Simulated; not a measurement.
## YSb (model cell, started as CsCl type): a soft mode frozen in

Aim: this structure of YSb (model cell, started as CsCl type) is to be tested for unstable modes, and one is followed downhill.

Program: an electronic-structure code. Level of theory: DFT PBE, scalar-relativistic, plane waves, PAW. Results are calculated unless marked as measured.

The structure was built from a prototype and need not be the compound's stable phase.

## Step 1: Set-up

It takes space group Pm-3m (No. 221, cubic). The conventional cell has a = 3.802 Å, b = 3.802 Å, c = 3.802 Å, α = 90.00°, β = 90.00°, γ = 90.00°. Nearest to Y lie 8 Sb at 3.29 Å. Nearest to Sb lie 8 Y at 3.29 Å. Farther neighbours are not listed.

## Step 2: Phonons on a q mesh

The cell comes from relaxations at this level that are not shown. Stability and thermal properties need the whole zone. Linear response on a 4×4×4 q mesh gives force constants as far as a supercell of that size would.

input.yaml reads:

```yaml
crystal:
  lattice:
    - [3.8018318259, 0.0, 0.0]
    - [0.0, 3.8018318259, 0.0]
    - [0.0, 0.0, 3.8018318259]
  atoms:
    - { symbol: "Y", position: [0.0, 0.0, 0.0] }
    - { symbol: Sb, position: [0.5, 0.5, 0.5] }
kpoints:
  mp_grid: { grid: [12, 12, 12] }
hamiltonian:
  xc: pbe
scf:
  occupations: { method: methfessel_paxton, width: 0.2 }
output:
  eigenvalues: true
phonons:
  method: dfpt
  qmesh: [4, 4, 4]
  temperatures: { t_max: 1000, t_step: 50 }
  qpath:
    path:
      - [[0.0, 0.0, 0.0], [0.0, 0.5, 0.0], [0.5, 0.5, 0.0], [0.0, 0.0, 0.0], [0.5, 0.5, 0.5], [0.0, 0.5, 0.0]]
      - [[0.5, 0.5, 0.5], [0.5, 0.5, 0.0]]
    npoints: 10
```

Launch:

```
$ dft run input.yaml --threads 4 --pin off --max-ram 7168MiB --backend cpu --events-out ev --progress --plain --runs-dir out
```

Numbers of over 12 decimals in the logs are rounded to 6 here.

Output:

```text
Engine: dft, aarch64-unknown-linux-gnu
Pseudopotentials: kind: paw
Pseudopotential: Y, paw, valence charge 11, recommended cutoff 420 eV (normal), Y.paw
Pseudopotential: Sb, paw, valence charge 15, recommended cutoff 420 eV (normal), Sb.paw
Functional definition: PBE
  parameter kappa = 0.804
  parameter beta = 0.066725
  exchange = pbe_x(kappa = kappa, mu = beta*pi^2/3)
  correlation = pbe_c(beta = beta)
Crystal: 2 atoms, lattice volume = 54.951 Å³
Basis set: ecut = 420 eV, 1045 PW (Γ), exchange–correlation on 54×54×54 points (8 copies of the dense FFT grid, shifted against one another)
Bands: 17, of which v1, the nominal top of the filled ones, is band 13 counted from 1 (12 counted from 0)
Symmetry: 48 space group operations
k-points: 84 of 1728
Non-local potential: Y, projectors of the file, l = 0: 3, l = 1: 2, l = 2: 2, l = 3: 1
Non-local potential: Sb, projectors of the file, l = 0: 2, l = 1: 2, l = 2: 2, l = 3: 2
PAW form: soft (Blöchl's): semilocal exchange-correlation on the pseudo side does not see the compensation charge
PAW one-centre angular grid: Y, 590 points (default); XC on 64 Gauss nodes
PAW one-centre angular grid: Sb, 590 points (default); XC on 64 Gauss nodes
Initial density: superposition of atomic densities (neutral atoms: chi_scale 0, normalization atom), corrected by the library's trained network
Initial wavefunctions: pseudopotential atomic-orbital guess
Functional: x = pbe(κ = 0.804, μ = 0.219515), c = pbe(β = 0.066725)
SCF iter   1: F=—  HF=-10334.828415 eV  |F-HF|=—  |Δ(HF+E_count)|=         —  Δρ=5.73e-3  dr2=3.91e-2  ethr=1.77e-3  ⟨swp⟩=5.2  Hψ=6718  notcnv=0
preconditioner: auto → Kerker (q_TF=auto, 2.408 Å⁻¹)  [metal: Δε(μ)=0.016 eV  Ē_g=6.259 eV  σ=0.200 eV  W_gap=0.07  n_scr=18 (ndim 8)  ℏωp=14.2 eV  f_vac=0.000  D(μ)=1.54/eV (n_scr^D=6)]
SCF iter   2: F=—  HF=-10334.821481 eV  |F-HF|=—  |Δ(HF+E_count)|=   6.93e-3  S|Δr|=    0.00e0  Δρ=3.01e-3  dr2=9.62e-3  ethr=1.51e-4  ⟨swp⟩=1.0  Hψ=2103  notcnv=0
SCF iter   3: F=—  HF=-10334.819992 eV  |F-HF|=—  |Δ(HF+E_count)|=   1.49e-3  S|Δr|=    0.00e0  Δρ=6.84e-4  dr2=2.71e-4  ethr=3.70e-5  ⟨swp⟩=2.0  Hψ=1691  notcnv=0
SCF iter   4: F=—  HF=-10334.820002 eV  |F-HF|=—  |Δ(HF+E_count)|=   1.02e-5  S|Δr|=    0.00e0  Δρ=2.50e-4  dr2=2.71e-5  ethr=1.04e-6  ⟨swp⟩=2.9  Hψ=2307  notcnv=0
SCF iter   5: F=—  HF=-10334.820016 eV  |F-HF|=—  |Δ(HF+E_count)|=   1.40e-5  S|Δr|=    0.00e0  Δρ=5.36e-5  dr2=1.53e-6  ethr=1.04e-7  ⟨swp⟩=2.4  Hψ=2219  notcnv=0
SCF iter   6: F=—  HF=-10334.820017 eV  |F-HF|=—  |Δ(HF+E_count)|=   9.42e-7  S|Δr|=    0.00e0  Δρ=8.77e-6  dr2=2.98e-8  ethr=5.90e-9  ⟨swp⟩=2.2  Hψ=1895  notcnv=0
SCF iter   7: F=—  HF=-10334.820017 eV  |F-HF|=—  |Δ(HF+E_count)|=   2.74e-8  S|Δr|=    0.00e0  Δρ=2.09e-6  dr2=1.60e-9  ethr=1.15e-10  ⟨swp⟩=2.4  Hψ=2481  notcnv=0
SCF iter   8: F=—  HF=-10334.820017 eV  |F-HF|=—  |Δ(HF+E_count)|=  3.60e-10  S|Δr|=    0.00e0  Δρ=3.21e-7  dr2=4.09e-11  ethr=6.14e-12  ⟨swp⟩=2.0  Hψ=2446  notcnv=0
SCF iter   9: F=-10334.820017 eV  HF=-10334.820017 eV  |F-HF|=0.00e0  |Δ(HF+E_count)|=  2.00e-11  S|Δr|=    0.00e0  Δρ=3.94e-8  dr2=5.35e-13  ethr=1.00e-12  ⟨swp⟩=5.4  Hψ=5708  notcnv=0
SCF 1 converged in 9 iterations: F = -10334.820017 eV  dr2 = 5.35e-13
  greatest PAW one-centre occupation: 0.995 electrons in one spin orbital (limit 2), on the Sb atom at site 1 (counted from 0), in its partial waves of l = 2
Initial density: read from a saved state, or passed on in memory by an earlier SCF of this step, an earlier step, the calling program or the single point that the run made first
iter 1 solved again at ethr=2.05e-7 eV; its pass at ethr=3.10e-3 eV (dr2=5.33e-5 eV) is discarded
SCF iter   1: F=—  HF=-10334.820016 eV  |F-HF|=—  |Δ(HF+E_count)|=         —  Δρ=1.09e-6  dr2=2.71e-10  ethr=2.05e-7  ⟨swp⟩=3.2  Hψ=10673  notcnv=0
eigensolver tolerance schedule: the retry pair's looser diagonalisation over-reported the residual by 196290.92 of it (diagonalisation noise at an unbounded share of the residual, at the tolerance the schedule requests for it); recorded, not acted on — ethr = c·dr2/N_el stays at c = 1.0e-1
preconditioner: auto → Kerker (q_TF=auto, 2.408 Å⁻¹)  [metal: Δε(μ)=0.009 eV  Ē_g=6.164 eV  σ=0.200 eV  W_gap=0.04  n_scr=18 (ndim 8)  ℏωp=14.2 eV  f_vac=0.000  D(μ)=1.76/eV (n_scr^D=18)]
SCF iter   2: F=—  HF=-10334.820017 eV  |F-HF|=—  |Δ(HF+E_count)|=   9.68e-7  S|Δr|=    0.00e0  Δρ=6.25e-7  dr2=9.79e-11  ethr=1.04e-12  ⟨swp⟩=3.7  Hψ=3809  notcnv=0
SCF iter   3: F=—  HF=-10334.820017 eV  |F-HF|=—  |Δ(HF+E_count)|=  4.37e-11  S|Δr|=    0.00e0  Δρ=3.93e-7  dr2=3.75e-11  ethr=1.00e-12  ⟨swp⟩=1.0  Hψ=1428  notcnv=0
SCF iter   4: F=—  HF=-10334.820017 eV  |F-HF|=—  |Δ(HF+E_count)|=  1.82e-11  S|Δr|=    0.00e0  Δρ=2.11e-7  dr2=1.05e-11  ethr=1.00e-12  ⟨swp⟩=1.0  Hψ=1428  notcnv=0
SCF iter   5: F=-10334.820017 eV  HF=-10334.820017 eV  |F-HF|=5.46e-12  |Δ(HF+E_count)|=  1.82e-12  S|Δr|=    0.00e0  Δρ=1.17e-7  dr2=3.13e-12  ethr=1.00e-12  ⟨swp⟩=2.4  Hψ=3078  notcnv=0
SCF 2 converged in 5 iterations: F = -10334.820017 eV  dr2 = 3.13e-12
phonons: the bands overlap, so this run is a metal and interpolates without the dipole-dipole term. If the crystal is really an insulator or semiconductor, its LO-TO splitting is missing
NSCF: frozen V_eff on 84 k-points
NSCF: frozen V_eff on 196 k-points
DFPT response loops at q = (0, 0, 0) (fractional): preconditioner auto → Kerker (q_TF=auto, 2.408 Å⁻¹) (partly filled bands, converged f_vac=0.000); β = 1.00, the filter's whole step (`scf.mixing.beta` (0.50) is not read by the response loops under this deck's `scf.mixing.preconditioner`; to damp them name `kerker` or `kerker_dos`, under which they read `scf.mixing.beta`, and type it under 1.00, their step now; both keys bind the ground state too); Broyden in place of MSR1
NSCF: frozen V_eff on 1176 k-points
DFPT response loops at q = (0, 0, 0.25) (fractional): mixed as the last ones told, above
NSCF: frozen V_eff on 686 k-points
DFPT response loops at q = (0, 0, -0.5) (fractional): mixed as the last ones told, above
NSCF: frozen V_eff on 2016 k-points
DFPT response loops at q = (0, 0.25, 0.25) (fractional): mixed as the last ones told, above
NSCF: frozen V_eff on 1176 k-points
DFPT response loops at q = (0, 0.25, -0.5) (fractional): mixed as the last ones told, above
NSCF: frozen V_eff on 686 k-points
DFPT response loops at q = (0, -0.5, -0.5) (fractional): mixed as the last ones told, above
NSCF: frozen V_eff on 1872 k-points
DFPT response loops at q = (0.25, 0.25, 0.25) (fractional): mixed as the last ones told, above
NSCF: frozen V_eff on 2016 k-points
DFPT response loops at q = (0.25, 0.25, -0.5) (fractional): mixed as the last ones told, above
NSCF: frozen V_eff on 1176 k-points
DFPT response loops at q = (0.25, -0.5, -0.5) (fractional): mixed as the last ones told, above
NSCF: frozen V_eff on 392 k-points
DFPT response loops at q = (-0.5, -0.5, -0.5) (fractional): mixed as the last ones told, above
SCF converged after 9 iterations
Stability not checked: this state was not tested for a lower state beside it, because cold or Methfessel-Paxton smearing, or corrected tetrahedra, fill the levels in a way that the test cannot read (fill_not_monotonic; see scf.lower_state_search)
Free energy (F): -10334.820017 eV
Harris-Foulkes:  -10334.820017 eV  (|F-HF|=0.00e0)
Internal energy: -10334.821375 eV  (E = F + TS)
E sigma→0 (E₀):  -10334.820357 eV
Entropy (-TS):   0.001358 eV (0.679 meV/atom)
Fermi energy:    11.540290 eV
--- Per-component energies (eV) ---
  E_band       = -240.008474
  E_kinetic    = 513.336474
  E_local      = -2052.490123  (includes V_loc(G=0)·N_el)
  E_nonlocal   = 412.785008
  E_hartree    = 866.521026
  E_xc         = -312.756021
  E_vxc        = -296.750957  (∫ρ·V_xc dr)
  E_paw        = -7401.920171  (= ΣΔE_a)
  E_vpaw       = -549.930912  (= ΣTr[D̂ρ^β])
  E_aug_tail   = 0.000002  (compensation charges beyond the density's cutoff)
  E_ewald      = -2360.297569
  E_smearing   = 0.001358  (= −TS)
  E_closure    = 0.000000  (closes the sum)
  Σ components = -10334.820017   (vs F -10334.820017, Δ=0.00e0)
--- Band table (eV; the first three rows and the last of 84) ---
  k-point 0: bands = [... 9 lower, 0.9718, 10.8849, 10.8849, 11.8850, 11.8850, 11.8850, 14.5900, 14.5900]
  k-point 1: bands = [... 9 lower, 1.0404, 10.4089, 10.9236, 11.7874, 11.7874, 12.0149, 14.6020, 14.7286]
  k-point 2: bands = [... 9 lower, 1.2391, 9.4045, 11.0345, 11.5517, 11.5517, 12.4160, 14.6354, 15.0992]
  k-point 83: bands = [... 9 lower, 4.0945, 7.7583, 7.7583, 7.7583, 14.3159, 14.3159, 14.3159, 16.0506]
--- Phonons (Γ-DFPT): 2 representative perturbations + reference (Σ response iterations 6) ---
  ASR residual: 1.262e-5 → 0.000e0 eV/Å²; symmetrization residual: 2.291e-5 eV/Å²
  ASR residual per site (eV/Å²): 2.25e-6 1.26e-5
  Γ frequencies (cm⁻¹): 0.00 0.00 0.00 96.28 96.28 96.28
--- Phonons (arbitrary-q DFPT): 10 irreducible q on the 4×4×4 mesh ---
  q = [0.0000, 0.0000, 0.0000] (star 1, of the zone-centre solve; hermiticity 2.62e-5, symmetrization 5.22e-12): -0.00 -0.00 0.00 96.28 96.28 96.28
  q = [0.0000, 0.0000, 0.2500] (star 6, 4 solved perturbations in 1848 linear systems a pass and spin channel, the states on 588 of 1728 k-point pairs; hermiticity 2.91e-5, symmetrization 2.15e-12): -50.06 -50.06 79.77 80.21 80.21 113.45
  q = [0.0000, 0.0000, -0.5000] (star 3, 4 solved perturbations in 1078 linear systems a pass and spin channel, the states on 343 of 1728 k-point pairs; hermiticity 6.15e-14, symmetrization 6.49e-13): -72.88 -72.88 59.19 59.19 113.21 120.21
  q = [0.0000, 0.2500, 0.2500] (star 12, 4 solved perturbations in 3108 linear systems a pass and spin channel, the states on 1008 of 1728 k-point pairs; hermiticity 1.03e-5, symmetrization 4.91e-13): -51.04 56.64 76.34 79.07 92.32 127.84
  q = [0.0000, 0.2500, -0.5000] (star 12, 6 solved perturbations on 588 of 1728 k-point pairs; hermiticity 6.19e-6, symmetrization 1.95e-13): -43.92 53.73 69.68 71.07 118.28 135.95
  q = [0.0000, -0.5000, -0.5000] (star 3, 4 solved perturbations in 1078 linear systems a pass and spin channel, the states on 343 of 1728 k-point pairs; hermiticity 1.08e-5, symmetrization 1.68e-13): -80.13 -45.39 59.05 59.05 141.26 141.26
  q = [0.2500, 0.2500, 0.2500] (star 8, 2 solved perturbations on 936 of 1728 k-point pairs; hermiticity 7.78e-6, symmetrization 3.67e-13): 52.97 52.97 76.42 100.42 112.28 112.28
  q = [0.2500, 0.2500, -0.5000] (star 12, 4 solved perturbations in 3108 linear systems a pass and spin channel, the states on 1008 of 1728 k-point pairs; hermiticity 6.02e-6, symmetrization 4.70e-12): 59.85 67.77 73.49 85.01 119.26 135.73
  q = [0.2500, -0.5000, -0.5000] (star 6, 4 solved perturbations in 1848 linear systems a pass and spin channel, the states on 588 of 1728 k-point pairs; hermiticity 9.31e-6, symmetrization 4.59e-13): 73.07 77.65 77.65 85.33 132.66 132.66
  q = [-0.5000, -0.5000, -0.5000] (star 1, 2 solved perturbations on 196 of 1728 k-point pairs; hermiticity 2.12e-13, symmetrization 7.73e-12): 93.51 93.51 93.51 114.40 114.40 114.40
  sum rule: each row above includes the acoustic sum rule's correction from the zone centre's row sums; it moved no ω² by more than (0.17 cm⁻¹)²
  mesh force constants: q→R imaginary residual 3.19e-18; ASR residual 1.262e-5 → 0.000e0 eV/Å²; symmetrization residual 1.332e-15 eV/Å²
  interpolated dispersion: 62 rows × 6 modes
  density of states and harmonic sums: on the 16×16×16 q-mesh, interpolated from the force constants of a 4×4×4 supercell (no non-analytic term)
  largest difference from the sums on the solved wave vectors: F 8.26e-3 eV, S 1.62e-5 and C_V 4.98e-6 eV/K
  zero-point energy: 0.028259 eV/cell   skipped modes (ω ≤ 0): 148, of them read as no rigid motion or as one in doubt: 145 (8.540e-1 modes/cell left out, lowest -80.13 cm⁻¹)   left out of the sums: 1.42e-1 of the cell's modes: C_V's classical limit lies that fraction below 3 k_B per atom; for a crystal, a wire or a layer, F and S can be off by more, and a phonons.interpolated_qmesh denser along its periods is the remedy for the sampling
```

Elapsed: 7.2 min, on 4 threads of Arm Neoverse V1, shared host; peak memory 2.3 GiB.

Reading the cycles: dr2 is the Hartree energy of the density residual (eV), the measure of convergence; HF is the Harris–Foulkes estimate of the energy, which meets the free energy F at convergence.

This step gave:

* volume per atom: 27.48 Å³
* gap on the k-mesh: 0 eV
* sum-rule residual before enforcement: 1.26e-5 eV/Å²
* lowest frequency on the path: -80.13 cm⁻¹
* point group: m-3m
* highest frequency on the path or at a solved wavevector: 141.7 cm⁻¹
* highest optical mode at the zone centre (no LO-TO term): 96.28 cm⁻¹
* lowest optical zone-centre mode: 96.28 cm⁻¹
* lowest mode on the q mesh (acoustic modes at Γ apart): -80.13 cm⁻¹

Frequencies (cm⁻¹) solved at each irreducible wavevector; negative means imaginary. Frequencies by wavevector, by row:

| q in reciprocal lattice units | star | mode 1 | mode 2 | mode 3 | mode 4 | mode 5 | mode 6 |
| --- | --- | --- | --- | --- | --- | --- | --- |
| 0 0 0 | 1 | 0 | 0 | 0 | 96.3 | 96.3 | 96.3 |
| 0 0 0.25 | 6 | -50.1 | -50.1 | 79.8 | 80.2 | 80.2 | 113.5 |
| 0 0 -0.5 | 3 | -72.9 | -72.9 | 59.2 | 59.2 | 113.2 | 120.2 |
| 0 0.25 0.25 | 12 | -51 | 56.6 | 76.3 | 79.1 | 92.3 | 127.8 |
| 0 0.25 -0.5 | 12 | -43.9 | 53.7 | 69.7 | 71.1 | 118.3 | 135.9 |
| 0 -0.5 -0.5 | 3 | -80.1 | -45.4 | 59 | 59 | 141.3 | 141.3 |
| 0.25 0.25 0.25 | 8 | 53 | 53 | 76.4 | 100.4 | 112.3 | 112.3 |
| 0.25 0.25 -0.5 | 12 | 59.9 | 67.8 | 73.5 | 85 | 119.3 | 135.7 |
| 0.25 -0.5 -0.5 | 6 | 73.1 | 77.7 | 77.7 | 85.3 | 132.7 | 132.7 |
| -0.5 -0.5 -0.5 | 1 | 93.5 | 93.5 | 93.5 | 114.4 | 114.4 | 114.4 |

Interpolated from a 4×4×4 q mesh. Phonon branches along the path, in cm⁻¹:

| point | branch 1 | branch 2 | branch 3 | branch 4 | branch 5 | branch 6 |
| --- | --- | --- | --- | --- | --- | --- |
| Γ | 0 | 0 | 0 | 96 | 96 | 96 |
| halfway | -50 | -50 | 80 | 80 | 80 | 114 |
| X | -73 | -73 | 59 | 59 | 113 | 120 |
| halfway | -44 | 54 | 70 | 71 | 118 | 136 |
| M | -80 | -45 | 59 | 59 | 141 | 141 |
| halfway | -51 | 57 | 76 | 79 | 92 | 128 |
| Γ | 0 | 0 | 0 | 96 | 96 | 96 |
| halfway | 53 | 53 | 76 | 100 | 112 | 112 |
| R | 94 | 94 | 94 | 114 | 114 | 114 |
| halfway | 60 | 68 | 74 | 85 | 119 | 136 |
| X | -73 | -73 | 59 | 59 | 113 | 120 |
| jump to R | 94 | 94 | 94 | 114 | 114 | 114 |
| halfway | 73 | 78 | 78 | 85 | 133 | 133 |
| M | -80 | -45 | 59 | 59 | 141 | 141 |

The phonon branches as a text plot (rows in cm⁻¹):

```
    137 |           *********                      ***       ****
    128 |         ****   *   *             **     *   **   **
    119 |    *******      *   *          ** ****** **** ***
    109 |   *  ***             *     *******    **     *****
    100 |***  *            **   *****   *         *         *
     91 |*** *             ******* **       ********      **
     82 |   *             *  **      ***   **    ******    ***
     72 |    **    ***   * ***         *****      * *  *     **
     63 |      ***** ******** *                    *******     **
     54 |  *       *      *  *          *
     45 |                     **     **              **       *
     35 | *                    **      *
     26 |           *           *   ***
     17 |*                       * **
      8 |                          *
     -2 |                         *                            *
    -11 |*        *              *
    -20 | *              *                            *       *
    -29 |  *                    *
    -39 |           *** *      *                       *        *
    -48 |   *      *   *  *****
    -57 |    *    *      *                             *       *
    -66 |     *  *    *                                 *
    -75 |      ***     **                                *      *
         Γ      X      M          Γ            R        X|R     M
```

Symmetry leaves 10 wavevectors to solve. The lowest mode among them, the acoustic zeros apart, lies at q = (0, -0.5, -0.5) and is imaginary, 80.1i cm⁻¹, so the energy falls along it.

## Step 3: The mode frozen in, largest atomic shift 0 Å

The mode followed lies at q = (0, 0, -0.5) with frequency 72.9i cm⁻¹ and is 2-fold degenerate, one of the unstable modes though not the softest. At small amplitude the distorted cell has space group no. 51 by a symmetry search on the positions. The undistorted cell that holds it gives the zero of energy on the same k mesh.

System of this step: YSb (model cell, started as CsCl type). It takes space group Pm-3m (No. 221, cubic). Conventional cell: a = 3.802 Å, b = 3.802 Å, c = 3.802 Å, α = 90.00°, β = 90.00°, γ = 90.00°. Nearest to Y lie 8 Sb at 3.29 Å. Nearest to Sb lie 8 Y at 3.29 Å. Farther neighbours are not listed.

input.yaml reads:

```yaml
crystal:
  lattice:
    - [3.8018318259, 0.0, 0.0]
    - [0.0, 3.8018318259, 0.0]
    - [0.0, 0.0, 7.6036636518]
  atoms:
    - { symbol: "Y", position: [0.0, 0.0, 0.0] }
    - { symbol: "Y", position: [0.0, 0.0, 0.5] }
    - { symbol: Sb, position: [0.5, 0.5, 0.25] }
    - { symbol: Sb, position: [0.5, 0.5, 0.75] }
kpoints:
  mp_grid: { grid: [12, 12, 6] }
hamiltonian:
  xc: pbe
scf:
  occupations: { method: methfessel_paxton, width: 0.2 }
output:
  forces: true
  stress: true
  eigenvalues: true
```

Output:

```text
[...]
Crystal: 4 atoms, lattice volume = 109.903 Å³
Basis set: ecut = 420 eV, 2153 PW (Γ), exchange–correlation on 54×54×108 points (8 copies of the dense FFT grid, shifted against one another)
Bands: 32, of which v1, the nominal top of the filled ones, is band 26 counted from 1 (25 counted from 0)
Symmetry: 32 space group operations
[...]
k-points: 112 of 864
[...]
k-point 0: bands = [... 22 lower, 10.8285, 10.8849, 10.8849, 11.6051, 11.8850, 11.8850, 11.8850, 14.5900, ... 2 higher]
  k-point 1: bands = [... 22 lower, 10.8833, 10.8833, 10.9236, 11.5433, 11.7874, 11.7874, 12.0148, 14.6020, ... 2 higher]
  k-point 2: bands = [... 22 lower, 11.0345, 11.0408, 11.0408, 11.3878, 11.5517, 11.5517, 12.4160, 13.9367, ... 2 higher]
  k-point 111: bands = [... 22 lower, 8.0596, 8.0596, 9.7937, 9.7937, 11.9029, 11.9029, 13.6545, 13.6545, ... 2 higher]
[key lines of the parts left out:]
SCF converged after 6 iterations
Free energy (F): -20669.640034 eV
Fermi energy:    11.540274 eV
P = ⅓ Tr σ = 0.0096 GPa (0.096 kbar)
```

The job ended after 5.2 s (4 threads; peak memory 0.59 GiB).

This step gave:

```
pressure                         : 0.009638 GPa
energy from the undistorted cell : 0 meV/atom
```

The run ends at a pressure of 0.01 GPa.

(Part 1 of 3 ends here.)

[Logs are printed without paths, hosts, clocks, repeated set-up lines and the standing remarks that a program may print on its own settings, such as how far it seeks lower states.]

[Hosts, paths, dates, database ids (printed as entryN), source tags and the programs' standing remarks are cut or masked in the printed files.]
